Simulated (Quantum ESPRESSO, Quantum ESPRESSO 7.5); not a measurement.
## antimonene, layer by layer

Wanted: polarisability and band edges of antimonene, layer by layer.

Calculated with Quantum ESPRESSO 7.5; plane-wave DFT, PBE, GBRV ultrasoft pseudopotentials (geometry by pw.x at PBE-D3(BJ), GBRV ultrasoft).

## 1. Set-up

The cell holds 2 atoms: 2 Sb. Its edges and angles: a = 4.120 Å, b = 4.120 Å, c = 18.650 Å, α = 90.0°, β = 90.0°, γ = 120.0°. It derives from Sb. Vacuum lies along c.

## 2. Relaxing cell and ions, 1 layer

Cell and atoms are relaxed with a D3(BJ) correction; only the in-plane cell moves (cell_dofree = 2Dxy), and the cutoff is raised for the stress.

The input, n1.relax.in:

```
&control
  prefix = 'n1.relax'
  outdir = './out'
  pseudo_dir = './pseudo'
  nstep = 50
  forc_conv_thr = 0.0004
  calculation = 'vc-relax'
  etot_conv_thr = 1e-06
/
&system
  ibrav = 0
  nat = 2
  ntyp = 1
  ecutwfc = 50
  ecutrho = 250
  vdw_corr = 'grimme-d3'
  dftd3_version = 4
  occupations = 'smearing'
  smearing = 'fd'
  degauss = 0.004
/
&electrons
  conv_thr = 1e-09
  mixing_beta = 0.4
  electron_maxstep = 120
  mixing_mode = 'plain'
/
&ions
/
&cell
  cell_dofree = '2Dxy'
  press_conv_thr = 0.3
/
ATOMIC_SPECIES
  Sb  121.7600  sb_pbe_v1.4.uspp.F.UPF
CELL_PARAMETERS angstrom
  4.12000000000000 0.00000000000000 0.00000000000000
  -2.06000000000000 3.56802466359189 0.00000000000000
  0.00000000000000 0.00000000000000 18.65000000000000
ATOMIC_POSITIONS crystal
  Sb  0.666666666667 0.333333333333 0.455764075067
  Sb  0.333333333333 0.666666666667 0.544235924933
K_POINTS automatic
  6 6 1 0 0 0
```

Launch:

```bash
OMP_NUM_THREADS=1 mpirun -n 4 pw.x -nk 2 -in n1.relax.in > n1.relax.out
```

What it wrote:

```text
Program PWSCF v.7.5 starts
[citation notice left out]

     Parallel version (MPI & OpenMP), running on       4 processor cores
     Number of MPI processes:                 4
     Threads/MPI process:                     1

     MPI processes distributed on     1 nodes
[...]
Current dimensions of program PWSCF are:
     Max number of different atomic species (ntypx) = 10
     Max number of k-points (npk) =  40000
     Max angular momentum in pseudopotentials (lmaxx) =  4
     Message from routine setup:
     using ibrav=0 with symmetry is DISCOURAGED, use correct ibrav instead

     K-points division:     npool     =       2
     R & G space division:  proc/nbgrp/npool/nimage =       2
     Subspace diagonalization in iterative solution of the eigenvalue problem:
     a serial algorithm will be used

     Parallelization info
     --------------------
     sticks:   dense  smooth     PW     G-vecs:    dense   smooth      PW
     Min         519     423    120                61811    44209    6898
     Max         520     424    121                61828    44216    6915
     Sum        1039     847    241               123639    88425   13813

     Using Slab Decomposition

     bravais-lattice index     =            0
     lattice parameter (alat)  =       7.7857  a.u.
     unit-cell volume          =    1850.1226 (a.u.)^3
     number of atoms/cell      =            2
     number of atomic types    =            1
     number of electrons       =        30.00
     number of Kohn-Sham states=           19
     kinetic-energy cutoff     =      50.0000  Ry
     charge density cutoff     =     250.0000  Ry
     scf convergence threshold =      1.0E-09
     mixing beta               =       0.4000
     number of iterations used =            8  plain     mixing
     energy convergence thresh.=      1.0E-06
     force convergence thresh. =      4.0E-04
     press convergence thresh. =      3.0E-01
     Exchange-correlation=  SLA  PW   PBX  PBC
                           (   1   4   3   4   0   0   0)
     nstep                     =           50

     celldm(1)=   7.785672  celldm(2)=   0.000000  celldm(3)=   0.000000
     celldm(4)=   0.000000  celldm(5)=   0.000000  celldm(6)=   0.000000

     crystal axes: (cart. coord. in units of alat)
               a(1) = (   1.000000   0.000000   0.000000 )
               a(2) = (  -0.500000   0.866025   0.000000 )
               a(3) = (   0.000000   0.000000   4.526699 )

     reciprocal axes: (cart. coord. in units 2 pi/alat)
               b(1) = (  1.000000  0.577350 -0.000000 )
               b(2) = (  0.000000  1.154701  0.000000 )
               b(3) = (  0.000000 -0.000000  0.220912 )

     PseudoPot. # 1 for Sb read from file:
     ./pseudo/sb_pbe_v1.4.uspp.F.UPF
     Pseudo is Ultrasoft + core correction, Zval = 15.0
     Generated by new atomic code, or converted to UPF format
     Using radial grid of  891 points,  6 beta functions with:
                l(1) =   0
                l(2) =   0
                l(3) =   1
                l(4) =   1
                l(5) =   2
                l(6) =   2
     Q(r) pseudized with  8 coefficients,  rinner =    1.350   1.350   1.350
                                                       1.350   1.350

     atomic species   valence    mass     pseudopotential
     Sb               15.00   121.76000     Sb( 1.00)

     12 Sym. Ops., with inversion, found

   Cartesian axes

     site n.     atom                  positions (alat units)
         1        Sb     tau(   1) = (   0.5000000   0.2886751   2.0631068  )
         2        Sb     tau(   2) = (  -0.0000000   0.5773503   2.4635922  )

     --------------------------------------------
     DFT-D3 Dispersion Correction (3-body terms):
     --------------------------------------------
       Reference C6 values for interpolation:

         atom   Coordination number   C6
         Sb         0.000           985.88
         Sb         0.975           946.94
         Sb         1.952           896.11
         Sb         2.932           834.76

       Values used:

         atom   Coordination number  R0_AB[au]  C6      C8
         Sb         3.105            3.794    835.09  89615.96
         Sb         3.105            3.794    835.09  89615.96

         Molecular C6 ( Ry / a.u.^6 ) =      3340.35

     number of k points=     7  Fermi-Dirac smearing, width (Ry)=  0.0040
                       cart. coord. in units 2pi/alat
        k(    1) = (   0.0000000   0.0000000   0.0000000), wk =   0.0555556
        k(    2) = (   0.0000000   0.1924501   0.0000000), wk =   0.3333333
        k(    3) = (   0.0000000   0.3849002   0.0000000), wk =   0.3333333
        k(    4) = (   0.0000000  -0.5773503   0.0000000), wk =   0.1666667
        k(    5) = (   0.1666667   0.2886751   0.0000000), wk =   0.3333333
        k(    6) = (   0.1666667   0.4811252   0.0000000), wk =   0.6666667
        k(    7) = (   0.3333333   0.5773503   0.0000000), wk =   0.1111111

     Dense  grid:   123639 G-vectors     FFT dimensions: (  40,  40, 180)

     Smooth grid:    88425 G-vectors     FFT dimensions: (  36,  36, 160)

     Estimated max dynamical RAM per process >     144.09 MB

     Estimated total dynamical RAM >     546.17 MB

     Check: negative core charge=   -0.000003

     Initial potential from superposition of free atoms

     starting charge      28.0000, renormalised to      30.0000

     negative rho (up, down):  2.800E-04 0.000E+00
     Starting wfcs are   18 randomized atomic wfcs +    1 random wfcs

     total cpu time spent up to now is        0.6 secs

     per-process dynamical memory:    53.0 Mb

     Self-consistent Calculation

     iteration #  1     ecut=    50.00 Ry     beta= 0.40
     Davidson diagonalization with overlap
     ethr =  1.00E-02,  avg # of iterations =  8.4

     negative rho (up, down):  5.591E-06 0.000E+00

     total cpu time spent up to now is        1.7 secs

     total energy              =    -369.61925376 Ry
     estimated scf accuracy    <       2.26955389 Ry

     iteration #  2     ecut=    50.00 Ry     beta= 0.40
[...]
negative rho (up, down):  1.766E-06 0.000E+00

[...]
total energy              =    -369.90373000 Ry
     estimated scf accuracy    <       0.12254005 Ry

     iteration #  3     ecut=    50.00 Ry     beta= 0.40
[...]
negative rho (up, down):  1.874E-05 0.000E+00

[...]
total energy              =    -369.92480466 Ry
     estimated scf accuracy    <       0.00716788 Ry

[...]
-0.00001570  -0.00000000   0.00000000           -2.31       -0.00        0.00
  -0.00000000  -0.00001570   0.00000000           -0.00       -2.31        0.00
  -0.00000000  -0.00000000  -0.00000400           -0.00       -0.00       -0.59

     Energy error            =      8.4E-05 Ry
     Gradient error          =      9.4E-04 Ry/Bohr
     Cell gradient error     =      2.3E+00 kbar

     number of scf cycles    =   3
     number of bfgs steps    =   2

     enthalpy           old  =    -369.9252320407 Ry
     enthalpy           new  =    -369.9253162241 Ry

     CASE: enthalpy          _new < enthalpy          _old

     new trust radius        =       0.0104942669 bohr
     new conv_thr            =            2.3E-11 Ry

     new unit-cell volume =   1840.60242 a.u.^3 (   272.74914 Ang^3 )
     density =      1.48259 g/cm^3

CELL_PARAMETERS (angstrom)
   4.109386212  -0.000000000   0.000000000
  -2.054693106   3.558832854   0.000000000
   0.000000000   0.000000000  18.650000000

ATOMIC_POSITIONS (crystal)
Sb               0.6666666667        0.3333333333        0.4563107073
Sb               0.3333333333        0.6666666667        0.5436892927

[...]
NEW-OLD atomic charge density approx. for the potential
     New effective cutoffs (rho, wfc):  251.04   50.25

     Check: negative core charge=   -0.000003

     negative rho (up, down):  7.600E-05 0.000E+00

     total cpu time spent up to now is       22.9 secs

     per-process dynamical memory:    59.5 Mb

[...]
!    total energy              =    -369.92537256 Ry
[...]
Total force =     0.002758     Total SCF correction =     0.000011
[...]
number of bfgs steps    =   3
[...]
new trust radius        =       0.0098752689 bohr
[...]
!    total energy              =    -369.92540630 Ry
[...]
Total force =     0.004607     Total SCF correction =     0.000012
[...]
number of bfgs steps    =   4
[...]
new trust radius        =       0.0108627958 bohr
[...]
!    total energy              =    -369.92544466 Ry
[...]
Total force =     0.005372     Total SCF correction =     0.000018
[...]
number of bfgs steps    =   5
[...]
new trust radius        =       0.0162941936 bohr
[...]
!    total energy              =    -369.92550152 Ry
[...]
Total force =     0.005325     Total SCF correction =     0.000020
[...]
number of bfgs steps    =   6
[...]
new trust radius        =       0.0244412904 bohr
[...]
!    total energy              =    -369.92556534 Ry
[...]
Total force =     0.003796     Total SCF correction =     0.000036
[...]
number of bfgs steps    =   7
[...]
new trust radius        =       0.0148180269 bohr
[...]
!    total energy              =    -369.92558729 Ry
[...]
Total force =     0.001340     Total SCF correction =     0.000012
[...]
number of bfgs steps    =   8
[...]
new trust radius        =       0.0015519535 bohr
[...]
!    total energy              =    -369.92558970 Ry
[...]
Total force =     0.000411     Total SCF correction =     0.000003
[...]
number of bfgs steps    =   9
[...]
new trust radius        =       0.0021682992 bohr
[...]
!    total energy              =    -369.92558944 Ry
[...]
Total force =     0.000018     Total SCF correction =     0.000005
[...]
Self-consistent Calculation

     iteration #  1     ecut=    50.00 Ry     beta= 0.40
     Davidson diagonalization with overlap
     c_bands:  1 eigenvalues not converged
     c_bands:  1 eigenvalues not converged
     ethr =  1.00E-06,  avg # of iterations = 19.6

     negative rho (up, down):  3.672E-06 0.000E+00

     total cpu time spent up to now is       76.5 secs

     total energy              =    -369.57848896 Ry
     estimated scf accuracy    <       2.33604737 Ry

[...]
iteration # 12     ecut=    50.00 Ry     beta= 0.40
[...]
negative rho (up, down):  7.102E-05 0.000E+00

[...]
End of self-consistent calculation

          k = 0.0000 0.0000 0.0000 ( 10813 PWs)   bands (ev):

   -30.1571 -30.1571 -30.0812 -30.0812 -30.0424 -29.9714 -29.9714 -29.9375
   -29.8887 -29.8887 -12.9540  -7.9372  -2.2606  -1.4857  -1.4857   0.1615
     1.3070   2.5656   2.5984

          k = 0.0000 0.1946 0.0000 ( 10829 PWs)   bands (ev):

   -30.1551 -30.1427 -30.0798 -30.0723 -30.0376 -29.9776 -29.9724 -29.9411
   -29.9055 -29.8896 -12.6515  -7.9357  -3.3458  -2.1498  -2.0554   0.2681
     1.7920   1.8234   2.8845

          k = 0.0000 0.3892 0.0000 ( 10793 PWs)   bands (ev):

   -30.1509 -30.1073 -30.0748 -30.0494 -30.0227 -29.9951 -29.9794 -29.9566
   -29.9396 -29.8913 -11.7988  -8.4586  -4.6478  -2.8067  -2.4387  -0.2869
     1.5258   2.0598   3.7101

          k =-0.0000-0.5838 0.0000 ( 10796 PWs)   bands (ev):

   -30.1488 -30.0916 -30.0536 -30.0214 -30.0203 -30.0152 -29.9890 -29.9857
   -29.9459 -29.8923 -10.9649  -9.3636  -4.5838  -3.0950  -3.0947   0.1103
     0.8310   2.0267   3.4861

          k = 0.1685 0.2919 0.0000 ( 10801 PWs)   bands (ev):

   -30.1522 -30.1162 -30.0747 -30.0610 -30.0259 -29.9917 -29.9732 -29.9493
   -29.9330 -29.8915 -12.0677  -8.1893  -4.2477  -3.4101  -2.1346   0.6293
     1.2158   2.2797   3.5443

          k = 0.1685 0.4865 0.0000 ( 10790 PWs)   bands (ev):

   -30.1492 -30.0827 -30.0604 -30.0408 -30.0181 -30.0064 -29.9840 -29.9773
   -29.9508 -29.8940 -11.0534  -9.1437  -4.6416  -3.8968  -2.7785   0.4782
     1.2299   1.9330   4.0916

[...]
the Fermi energy is    -0.9167 ev

!    total energy              =    -369.92549923 Ry
     estimated scf accuracy    <          6.7E-12 Ry
     smearing contrib. (-TS)   =      -0.00000031 Ry
     internal energy E=F+TS    =    -369.92549893 Ry

     The total energy is F=E-TS. E is the sum of the following terms:
     one-electron contribution =   -1045.14270992 Ry
     hartree contribution      =     527.23845427 Ry
     xc contribution           =     -88.03337663 Ry
     ewald contribution        =     236.04683705 Ry
     DFT-D3 Dispersion         =      -0.03470370 Ry

     convergence has been achieved in  12 iterations

     negative rho (up, down):  7.102E-05 0.000E+00

     Forces acting on atoms (cartesian axes, Ry/au):

     atom    1 type  1   force =     0.00000000    0.00000000    0.00007054
     atom    2 type  1   force =    -0.00000000   -0.00000000   -0.00007054

     Total force =     0.000100     Total SCF correction =     0.000024
     SCF correction compared to forces is large: reduce conv_thr to get better values

     Computing stress (Cartesian axis) and pressure

     negative rho (up, down):  7.102E-05 0.000E+00
          total   stress  (Ry/bohr**3)                   (kbar)     P=       -0.18
  -0.00000063   0.00000000  -0.00000000           -0.09        0.00       -0.00
   0.00000000  -0.00000063  -0.00000000            0.00       -0.09       -0.00
   0.00000000   0.00000000  -0.00000239            0.00        0.00       -0.35

[...]
=------------------------------------------------------------------------------=
   JOB DONE.
=------------------------------------------------------------------------------=
```

Elapsed: 87 s, on 4 MPI ranks of Arm Neoverse V2, shared host; peak memory 0.72 GiB.

The steps of the relaxation:

| step | energy less that of the first step (eV) | largest force (eV/Å) | volume (Å³) |
| --- | --- | --- | --- |
| 1 | 0.0000 | 0.1635 | 274.16 |
| 2 | -0.0014 | 0.0983 | 273.86 |
| 3 | -0.0026 | 0.0241 | 273.42 |
| 4 | -0.0033 | 0.0501 | 272.75 |
| 5 | -0.0038 | 0.0838 | 272.12 |
| 6 | -0.0043 | 0.0977 | 271.43 |
| 7 | -0.0051 | 0.0968 | 270.40 |
| 8 | -0.0060 | 0.0690 | 268.85 |
| 9 | -0.0063 | 0.0244 | 267.92 |
| 10 | -0.0063 | 0.0075 | 267.99 |
| 11 | -0.0063 | 0.0003 | 268.13 |
| 12 | -0.0051 | 0.0018 | 268.13 |

| cell as run | before | after | change |
| --- | --- | --- | --- |
| a (Å) | 4.120 | 4.074 | -1.1 % |
| b (Å) | 4.120 | 4.074 | -1.1 % |

Final coordinates:

```cif
data_structure
_symmetry_space_group_name_H-M 'P 1'
_symmetry_Int_Tables_number 1
_cell_length_a 4.0744
_cell_length_b 4.0744
_cell_length_c 18.6500
_cell_angle_alpha 90.000
_cell_angle_beta 90.000
_cell_angle_gamma 120.000
_cell_volume 268.13
loop_
_atom_site_label
_atom_site_type_symbol
_atom_site_fract_x
_atom_site_fract_y
_atom_site_fract_z
_atom_site_occupancy
Sb1 Sb 0.66667 0.33333 0.45583 1
Sb2 Sb 0.33333 0.66667 0.54417 1
```

 The last row is no step: it is a fresh SCF in the final cell with a new plane-wave basis, +1 meV from the row before.

Numbers from this step:

- free energy: -5033.0928 eV
- Fermi energy: -0.9167 eV

[end of part 1 of 7]

[Logs are printed without paths, hosts, clocks, repeated set-up lines and the standing remarks that a program may print on its own settings, such as how far it seeks lower states.]

[Hosts, paths, dates, database ids (printed as entryN), source tags and the programs' standing remarks are cut or masked in the printed files.]

[Maps of the electrostatic potential energy from the unnamed code leave out the sawtooth potential of an applied field or a dipole correction, so their vacuum need not be flat; planar profiles and work functions include it.]
